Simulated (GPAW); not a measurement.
## Nb2CCl2 MXene monolayer: work function by functional and basis

How far do functional and basis move the work function of Nb2CCl2 MXene monolayer?

Main program and level: GPAW 26.7.0; GPAW, PAW setups; layer in a repeated cell with vacuum, relaxation of atoms and in-plane cell, in the first sound run; inputs show where later runs differ.

### 1. The starting structure

The cell holds 5 atoms: 2 Cl, 2 Nb and 1 C. Cell: a = 3.151 Å, b = 3.151 Å, c = 23.905 Å, α = 90.0°, β = 90.0°, γ = 120.0°. Vacuum lies along c.

### 2. Relaxing the atoms

The atoms are relaxed first, since the surface dipole, and with it the work function, follows the positions of the outer layers.

run.py reads:

```python
import json
import numpy as np
from ase import Atoms
from ase.filters import FrechetCellFilter
from ase.optimize import BFGS
from gpaw import GPAW, PW

slab = Atoms(
    ['Cl', 'Nb', 'C', 'Nb', 'Cl'],
    positions=[
        [-0.00000, 1.81899, 9.00000],
        [1.57529, 0.90949, 10.70918],
        [0.00000, 0.00000, 11.95232],
        [-0.00000, 1.81899, 13.19545],
        [1.57529, 0.90949, 14.90463]],
    cell=[[3.15058, 0.0, 0.0], [-1.57529, 2.72848, 0.0], [0.0, 0.0, 23.9046]],
    pbc=[True, True, True])

slab.calc = GPAW(mode=PW(600), xc='PBE', kpts={'size': (12, 12, 1), 'gamma': True},
                 occupations={'name': 'fermi-dirac', 'width': 0.05}, nbands='160%',
                 convergence={'density': 1e-05}, maxiter=200,
                 symmetry={'tolerance': 1e-3}, txt='slab.txt')
result = {}
# The in-plane cell is free; stress needs a cell that repeats along all three vectors
path = []
opt = BFGS(FrechetCellFilter(slab, mask=[1, 1, 0, 0, 0, 1]), maxstep=0.2)
opt.attach(lambda: path.append((slab.get_potential_energy(), slab.positions.tolist(), slab.get_forces().tolist())))
result['relaxed'] = bool(opt.run(fmax=0.02, steps=45))
result['path'] = path
result['cell'] = slab.cell.tolist()
print('in-plane lattice', slab.cell.cellpar().round(4)[[0, 1, 5]])
energy = slab.get_potential_energy()
fermi = slab.calc.get_fermi_level()
v = slab.calc.get_electrostatic_potential().mean((0, 1)) - fermi
n = slab.calc.get_pseudo_density().mean((0, 1))
L = slab.cell[2, 2]
z = np.arange(len(v)) * L / len(v)
low, high = slab.positions[:, 2].min(), slab.positions[:, 2].max()
below, above = np.interp([low - 6.8, high + 6.8], z, v)
slopes = [np.interp(x, z, np.gradient(v, z)) for x in (low - 6.8, high + 6.8)]
eps = np.array([[slab.calc.get_eigenvalues(k, s) for k in range(len(slab.calc.get_ibz_k_points()))]
                for s in range(slab.calc.get_number_of_spins())]) - fermi
top, bottom = eps[eps < 0].max(), eps[eps > 0].min()
dipole = slab.get_dipole_moment()[2]
print(f'energy {energy:.4f} eV, Fermi level {fermi:.4f} eV, dipole {dipole:.5f} e A')
print(f'potential 6.8 A off the faces, from the Fermi level: lower {below:.4f} eV, upper {above:.4f} eV')
print(f'slope of the potential there: lower {slopes[0]:.5f}, upper {slopes[1]:.5f} eV/A')
print(f'nearest levels on the mesh: {top:.4f} and {bottom:.4f} eV')
print('magnetic moment', round(slab.get_magnetic_moment(), 3))
result.update(energy=energy, fermi=fermi, dipole=dipole, below=below, above=above, slopes=slopes, edges=[top, bottom],
              z=z.tolist(), v=v.tolist(), n=n.tolist(), positions=slab.positions.tolist(),
              forces=slab.get_forces(apply_constraint=False).tolist(), moments=slab.get_magnetic_moments().tolist())
json.dump(result, open('result.json', 'w'))
```

Command:

```
> OMP_NUM_THREADS=1 OPENBLAS_NUM_THREADS=1 python run.py
```

Log:

```text
Step          Energy          fmax
BFGS:    0      -37.805295        3.506903
BFGS:    1      -38.212837        2.271495
BFGS:    2      -38.422601        1.469116
BFGS:    3      -38.491757        0.953805
BFGS:    4      -38.544934        0.708547
BFGS:    5      -38.619413        0.647682
BFGS:    6      -38.647820        0.506078
BFGS:    7      -38.663123        0.404309
BFGS:    8      -38.676635        0.390790
BFGS:    9      -38.690910        0.269704
BFGS:   10      -38.698055        0.193952
BFGS:   11      -38.699557        0.070389
BFGS:   12      -38.699690        0.004083
in-plane lattice [  3.3226   3.3226 120.    ]
energy -38.6939 eV, Fermi level 0.7102 eV, dipole 0.00057 e A
potential 6.8 A off the faces, from the Fermi level: lower 4.1492 eV, upper 4.1473 eV
slope of the potential there: lower 0.00040, upper 0.00043 eV/A
nearest levels on the mesh: -0.1587 and 0.0274 eV
magnetic moment 0.0
```

Run time: 22 min. Hardware: 1 thread of Intel Xeon Platinum 8259CL at 2.50GHz (Skylake/Cascade Lake), shared host; peak memory 0.82 GiB.

This step gave:

```yaml
dipole_along_the_normal: 5.69e-4 e·Å
levels_nearest_the_fermi_level_on_the_mesh: -0.1587, 0.02735 eV from the Fermi level
```

Electrostatic potential energy of an electron (without an applied field's), less the Fermi level, planar mean against z:

```csv
z (Å),"electrostatic potential energy of an electron (without an applied field's), less the Fermi level, planar mean (eV)"
0.0,4.15
0.5,4.15
1.0,4.15
1.5,4.15
2.0,4.15
2.5,4.15
3.0,4.15
3.5,4.15
4.0,4.15
4.5,4.15
5.0,4.15
5.5,4.15
6.0,4.15
6.5,4.14
7.0,4.11
7.5,3.94
8.0,2.98
8.5,-2.23
9.0,-17.0
9.5,-8.29
10.0,-4.68
10.5,-14.8
11.0,-20.5
11.5,-11.3
12.0,-12.9
12.5,-12.5
13.0,-21.2
13.5,-12.2
14.0,-4.09
14.5,-11.0
15.0,-14.6
15.5,-0.521
16.0,3.30
16.5,3.99
17.0,4.12
17.5,4.14
18.0,4.14
18.5,4.15
19.0,4.15
19.5,4.15
20.0,4.15
20.5,4.15
21.0,4.15
21.5,4.15
22.0,4.15
22.5,4.15
23.0,4.15
23.5,4.15
```

The pseudo valence density, planar mean oscillates, so the rows of the table below give means over windows of 1.54 Å about each position, cut where the curve ends. Its maxima inside the range that stand out by 2 % of the span (Å: e/Å³): 9.4: 0.525, 10.9: 1.29, 13.0: 1.29, 14.5: 0.525. Its minima: 10.1: 0.327, 12.0: 0.600, 13.8: 0.327.

The pseudo valence density, planar mean by z; means over each step:

```csv
z (Å),"pseudo valence density, planar mean (e/Å³)"
5.39,3.3e-5
6.93,0.00529
8.47,0.289
10.01,0.546
11.55,0.801
13.09,0.831
14.63,0.440
16.17,0.0766
17.71,4.4e-4
19.25,3.5e-6
```

The relaxation lowered the energy of the cell by 0.902 eV (energies extrapolated to zero smearing; the optimiser's log prints free energies). The largest force left on a free atom is 0.0041 eV/Å.

### 3. Plane waves, PBE

The work function is the vacuum plateau of the electrostatic potential less the Fermi level; a dipole layer lets the two faces have plateaus of their own.

This step: GPAW, PAW setups; slab in vacuum (GPAW 26.7.0).

The cell differs from the one that the last finished run ended in (c 23.905 → 23.739 Å).

run.py, as its differences from that of step 2:

```diff
@@ -3,4 +3,2 @@
 from ase import Atoms
-from ase.filters import FrechetCellFilter
-from ase.optimize import BFGS
 from gpaw import GPAW, PW
@@ -10,23 +8,16 @@
     positions=[
-        [-0.00000, 1.81899, 9.00000],
-        [1.57529, 0.90949, 10.70918],
-        [0.00000, 0.00000, 11.95232],
-        [-0.00000, 1.81899, 13.19545],
-        [1.57529, 0.90949, 14.90463]],
-    cell=[[3.15058, 0.0, 0.0], [-1.57529, 2.72848, 0.0], [0.0, 0.0, 23.9046]],
-    pbc=[True, True, True])
+        [0.00000, 1.91831, 9.00000],
+        [1.66131, 0.95915, 10.79493],
+        [-0.00000, 0.00000, 11.86957],
+        [0.00000, 1.91831, 12.94421],
+        [1.66131, 0.95915, 14.73914]],
+    cell=[[3.32261, 0.0, 0.0], [-1.66131, 2.87747, 0.0], [0.0, 0.0, 23.7391]],
+    pbc=[True, True, False])
 
-slab.calc = GPAW(mode=PW(600), xc='PBE', kpts={'size': (12, 12, 1), 'gamma': True},
+slab.calc = GPAW(mode=PW(500), xc='PBE', kpts={'size': (12, 12, 1), 'gamma': True},
                  occupations={'name': 'fermi-dirac', 'width': 0.05}, nbands='160%',
                  convergence={'density': 1e-05}, maxiter=200,
+                 poissonsolver={'dipolelayer': 'xy'},
                  symmetry={'tolerance': 1e-3}, txt='slab.txt')
 result = {}
-# The in-plane cell is free; stress needs a cell that repeats along all three vectors
-path = []
-opt = BFGS(FrechetCellFilter(slab, mask=[1, 1, 0, 0, 0, 1]), maxstep=0.2)
-opt.attach(lambda: path.append((slab.get_potential_energy(), slab.positions.tolist(), slab.get_forces().tolist())))
-result['relaxed'] = bool(opt.run(fmax=0.02, steps=45))
-result['path'] = path
-result['cell'] = slab.cell.tolist()
-print('in-plane lattice', slab.cell.cellpar().round(4)[[0, 1, 5]])
 energy = slab.get_potential_energy()
```

Log:

```text
energy -38.6637 eV, Fermi level 0.7437 eV, dipole 0.00068 e A
potential 6.8 A off the faces, from the Fermi level: lower 4.1551 eV, upper 4.1424 eV
slope of the potential there: lower 0.00001, upper -0.00001 eV/A
nearest levels on the mesh: -0.1586 and 0.0273 eV
magnetic moment 0.0
```

Run time: 1.9 min. Hardware: 1 thread; peak memory 0.29 GiB.

Numbers from this step:

* dipole along the normal: 6.78e-4 e·Å
* levels nearest the Fermi level on the mesh: -0.1586, 0.02729 eV from the Fermi level
* upper work function: 4.142 eV
* lower work function: 4.155 eV

Table of electrostatic potential energy of an electron (without an applied field's), less the Fermi level, planar mean by z:

```csv
z (Å),"electrostatic potential energy of an electron (without an applied field's), less the Fermi level, planar mean (eV)"
0.0,4.15
0.5,4.16
1.0,4.16
1.5,4.16
2.0,4.16
2.5,4.16
3.0,4.16
3.5,4.16
4.0,4.16
4.5,4.16
5.0,4.15
5.5,4.15
6.0,4.15
6.5,4.14
7.0,4.10
7.5,3.87
8.0,2.59
8.5,-4.15
9.0,-17.9
9.5,-6.42
10.0,-5.60
10.5,-16.9
11.0,-19.2
11.5,-10.8
12.0,-12.3
12.5,-14.0
13.0,-21.1
13.5,-10.1
14.0,-4.10
14.5,-13.5
15.0,-11.8
15.5,0.612
16.0,3.50
16.5,4.02
17.0,4.12
17.5,4.14
18.0,4.14
18.5,4.14
19.0,4.14
19.5,4.14
20.0,4.14
20.5,4.14
21.0,4.14
21.5,4.14
22.0,4.14
22.5,4.14
23.0,4.14
23.5,4.14
```

The pseudo valence density, planar mean oscillates, so the rows of the table below give means over windows of 1.52 Å about each position, cut where the curve ends. Its maxima inside the range that stand out by 2 % of the span (Å: e/Å³): 9.3: 0.525, 10.8: 1.29, 12.9: 1.29, 14.4: 0.525. Its minima: 9.9: 0.319, 12.0: 0.601, 13.9: 0.319.

The pseudo valence density, planar mean by z; means over each step:

```csv
z (Å),"pseudo valence density, planar mean (e/Å³)"
5.32,3.3e-5
6.84,0.00502
8.36,0.280
9.88,0.521
11.40,0.824
12.92,0.852
14.44,0.439
15.96,0.106
17.48,7.0e-4
19.00,5.6e-6
```

The potential is flat to 8.1e-6 eV/Å where it is read, so the vacuum is wide enough.

### 4. OptPBE vdW: xc = "optPBE-vdW"

The same geometry under optPBE-vdW, to see how far the functional moves the levels against the vacuum (the van der Waals functionals take revPBE setups).

run.py, as its differences from that of step 3:

```diff
@@ -16,3 +16,3 @@
 
-slab.calc = GPAW(mode=PW(500), xc='PBE', kpts={'size': (12, 12, 1), 'gamma': True},
+slab.calc = GPAW(mode=PW(500), xc='optPBE-vdW', kpts={'size': (12, 12, 1), 'gamma': True},
                  occupations={'name': 'fermi-dirac', 'width': 0.05}, nbands='160%',
```

Log:

```text
energy -78.2424 eV, Fermi level 0.5563 eV, dipole 0.00068 e A
potential 6.8 A off the faces, from the Fermi level: lower 4.4093 eV, upper 4.3966 eV
slope of the potential there: lower 0.00001, upper -0.00001 eV/A
nearest levels on the mesh: -0.1463 and 0.0188 eV
magnetic moment 0.0
```

Elapsed: 2.5 min, on 1 thread; peak memory 0.5 GiB.

Numbers from this step:

| Quantity | Value |
| --- | --- |
| dipole along the normal | 6.77e-4 e·Å |
| levels nearest the Fermi level on the mesh | -0.1463, 0.01884 eV from the Fermi level |
| upper work function | 4.397 eV |
| lower work function | 4.409 eV |

The electrostatic potential energy of an electron (without an applied field's), less the Fermi level, planar mean by z:

```csv
z (Å),"electrostatic potential energy of an electron (without an applied field's), less the Fermi level, planar mean (eV)"
0.0,4.40
0.5,4.41
1.0,4.41
1.5,4.41
2.0,4.41
2.5,4.41
3.0,4.41
3.5,4.41
4.0,4.41
4.5,4.41
5.0,4.41
5.5,4.41
6.0,4.41
6.5,4.39
7.0,4.34
7.5,4.10
8.0,2.77
8.5,-4.02
9.0,-17.8
9.5,-6.37
10.0,-5.60
10.5,-16.9
11.0,-19.2
11.5,-10.7
12.0,-12.3
12.5,-14.0
13.0,-21.0
13.5,-10.1
14.0,-4.08
14.5,-13.4
15.0,-11.7
15.5,0.768
16.0,3.71
16.5,4.26
17.0,4.37
17.5,4.39
18.0,4.40
18.5,4.40
19.0,4.40
19.5,4.40
20.0,4.40
20.5,4.40
21.0,4.40
21.5,4.40
22.0,4.40
22.5,4.40
23.0,4.40
23.5,4.40
```

The pseudo valence density, planar mean oscillates, so the rows of the table below give means over windows of 1.52 Å about each position, cut where the curve ends. Its maxima inside the range that stand out by 2 % of the span (Å: e/Å³): 9.3: 0.526, 10.8: 1.30, 12.9: 1.30, 14.4: 0.526. Its minima: 9.9: 0.317, 12.0: 0.601, 13.9: 0.317.

The pseudo valence density, planar mean by z; means over each step:

```csv
z (Å),"pseudo valence density, planar mean (e/Å³)"
5.32,4.4e-5
6.84,0.00527
8.36,0.281
9.88,0.520
11.40,0.824
12.92,0.852
14.44,0.439
15.96,0.106
17.48,8.0e-4
19.00,7.7e-6
```

Force by atom:

```csv
atom,x (eV/Å),y (eV/Å),z (eV/Å),size
Cl1,0.000,0.000,-0.207,0.207
Nb2,0.000,0.000,-0.137,0.137
C3,0.000,0.000,0.000,0.000
Nb4,0.000,0.000,0.137,0.137
Cl5,0.000,0.000,0.207,0.207
```

The upper face's work function is 4.397 eV, against 4.142 eV in the first plane-wave PBE run at this geometry.

### 5. Self-consistent run: xc = "vdW-DF2"

The same geometry under vdW-DF2, to see how far the functional moves the levels against the vacuum (the van der Waals functionals take revPBE setups).

run.py, as its differences from that of step 4:

```diff
@@ -16,3 +16,3 @@
 
-slab.calc = GPAW(mode=PW(500), xc='optPBE-vdW', kpts={'size': (12, 12, 1), 'gamma': True},
+slab.calc = GPAW(mode=PW(500), xc='vdW-DF2', kpts={'size': (12, 12, 1), 'gamma': True},
                  occupations={'name': 'fermi-dirac', 'width': 0.05}, nbands='160%',
```

Log:

```text
energy -264.0283 eV, Fermi level 0.4552 eV, dipole 0.00068 e A
potential 6.8 A off the faces, from the Fermi level: lower 4.6022 eV, upper 4.5895 eV
slope of the potential there: lower -0.00071, upper 0.00071 eV/A
nearest levels on the mesh: -0.1299 and 0.0040 eV
magnetic moment 0.0
```

It took 2.7 min on 1 thread; peak memory 0.5 GiB.

This step gave:

```yaml
levels_nearest_the_fermi_level_on_the_mesh: -0.1299, 0.003983 eV from the Fermi level
upper_work_function: 4.589 eV
lower_work_function: 4.602 eV
```

The electrostatic potential energy of an electron (without an applied field's), less the Fermi level, planar mean oscillates, so the rows of the table below give means over windows of 1.71 Å about each position, cut where the curve ends. Its maxima inside the range that stand out by 2 % of the span (Å: eV): 9.8: -4.15, 11.5: -10.8, 12.2: -10.8, 14.0: -4.15. Its minima: 9.0: -17.9, 10.8: -21.5, 11.9: -13.2, 12.9: -21.5, 14.7: -17.9.

The electrostatic potential energy of an electron (without an applied field's), less the Fermi level, planar mean by z; means over each step:

z (Å), electrostatic potential energy of an electron (without an applied field's), less the Fermi level, planar mean (eV) and a bar from the least value:
```
     0.85        4.6 ##############################
     2.56        4.6 ##############################
     4.28        4.6 ##############################
     5.98        4.6 ##############################
     7.70        2.8 ###########################
     9.41       -9.7 #########
    11.12      -15.4 
    12.82      -14.9 #
    14.54       -9.0 ##########
    16.25        3.6 #############################
    17.96        4.6 ##############################
    19.66        4.6 ##############################
    21.38        4.6 ##############################
    23.09        4.6 ##############################
```

The upper face's work function is 4.589 eV, against 4.142 eV in the first plane-wave PBE run at this geometry.

### 6. Self-consistent run: xc = "revPBE"

The same geometry under revPBE, to see how far the functional moves the levels against the vacuum.

run.py, as its differences from that of step 5:

```diff
@@ -16,3 +16,3 @@
 
-slab.calc = GPAW(mode=PW(500), xc='vdW-DF2', kpts={'size': (12, 12, 1), 'gamma': True},
+slab.calc = GPAW(mode=PW(500), xc='revPBE', kpts={'size': (12, 12, 1), 'gamma': True},
                  occupations={'name': 'fermi-dirac', 'width': 0.05}, nbands='160%',
```

Log:

```text
energy -36.9009 eV, Fermi level 0.8314 eV, dipole 0.00068 e A
potential 6.8 A off the faces, from the Fermi level: lower 4.0560 eV, upper 4.0433 eV
slope of the potential there: lower 0.00001, upper -0.00001 eV/A
nearest levels on the mesh: -0.1537 and 0.0236 eV
magnetic moment 0.0
```

Elapsed: 2.2 min, on 1 thread; peak memory 0.29 GiB.

This step gave:

- dipole along the normal: 6.78e-4 e·Å
- levels nearest the Fermi level on the mesh: -0.1537, 0.02357 eV from the Fermi level
- upper work function: 4.043 eV
- lower work function: 4.056 eV

The upper face's work function is 4.043 eV, against 4.142 eV in the first plane-wave PBE run at this geometry.

### 7. Self-consistent run: xc = "LDA"

The same geometry under LDA, to see how far the functional moves the levels against the vacuum.

run.py, as its differences from that of step 6:

```diff
@@ -16,3 +16,3 @@
 
-slab.calc = GPAW(mode=PW(500), xc='revPBE', kpts={'size': (12, 12, 1), 'gamma': True},
+slab.calc = GPAW(mode=PW(500), xc='LDA', kpts={'size': (12, 12, 1), 'gamma': True},
                  occupations={'name': 'fermi-dirac', 'width': 0.05}, nbands='160%',
```

Log:

```text
energy -42.9812 eV, Fermi level 0.4901 eV, dipole 0.00068 e A
potential 6.8 A off the faces, from the Fermi level: lower 4.4052 eV, upper 4.3924 eV
slope of the potential there: lower 0.00001, upper -0.00001 eV/A
nearest levels on the mesh: -0.1695 and 0.0360 eV
magnetic moment 0.0
```

Elapsed: 2 min, on 1 thread; peak memory 0.29 GiB.

Numbers from this step:

| Property | Result |
| --- | --- |
| dipole along the normal | 6.80e-4 e·Å |
| levels nearest the Fermi level on the mesh | -0.1695, 0.03597 eV from the Fermi level |
| upper work function | 4.392 eV |
| lower work function | 4.405 eV |

The upper face's work function is 4.392 eV, against 4.142 eV in the first plane-wave PBE run at this geometry.

### 8. Self-consistent run: xc = "RPBE"

The same geometry under RPBE, to see how far the functional moves the levels against the vacuum.

run.py, as its differences from that of step 7:

```diff
@@ -16,3 +16,3 @@
 
-slab.calc = GPAW(mode=PW(500), xc='LDA', kpts={'size': (12, 12, 1), 'gamma': True},
+slab.calc = GPAW(mode=PW(500), xc='RPBE', kpts={'size': (12, 12, 1), 'gamma': True},
                  occupations={'name': 'fermi-dirac', 'width': 0.05}, nbands='160%',
```

Log:

```text
energy -36.5677 eV, Fermi level 0.8335 eV, dipole 0.00068 e A
potential 6.8 A off the faces, from the Fermi level: lower 4.0640 eV, upper 4.0512 eV
slope of the potential there: lower 0.00001, upper -0.00001 eV/A
nearest levels on the mesh: -0.1531 and 0.0232 eV
magnetic moment 0.0
```

It took 2 min on 1 thread; peak memory 0.29 GiB.

This step gave:

```
dipole along the normal                    : 6.78e-4 e·Å
levels nearest the Fermi level on the mesh : -0.1531, 0.02322 eV from the Fermi level
upper work function                        : 4.051 eV
lower work function                        : 4.064 eV
```

The electrostatic potential energy of an electron (without an applied field's), less the Fermi level, planar mean oscillates, so the rows of the table below give means over windows of 1.71 Å about each position, cut where the curve ends. Its maxima inside the range that stand out by 2 % of the span (Å: eV): 9.8: -4.09, 11.5: -10.9, 12.2: -10.9, 14.0: -4.10. Its minima: 9.0: -18.1, 10.8: -21.3, 11.9: -13.2, 12.9: -21.3, 14.7: -18.1.

Table of electrostatic potential energy of an electron (without an applied field's), less the Fermi level, planar mean by z; means over each step:

```csv
z (Å),"electrostatic potential energy of an electron (without an applied field's), less the Fermi level, planar mean (eV)"
0.85,4.06
2.56,4.06
4.28,4.06
5.98,4.06
7.70,2.34
9.41,-9.75
11.12,-15.4
12.82,-14.8
14.54,-9.13
16.25,3.17
17.96,4.05
19.66,4.05
21.38,4.05
23.09,4.05
```

The upper face's work function is 4.051 eV, against 4.142 eV in the first plane-wave PBE run at this geometry.

(Continued in part 2 of 2.)

[Logs are printed without paths, hosts, clocks, repeated set-up lines and the standing remarks that a program may print on its own settings, such as how far it seeks lower states.]

[Hosts, paths, dates, database ids (printed as entryN), source tags and the programs' standing remarks are cut or masked in the printed files.]
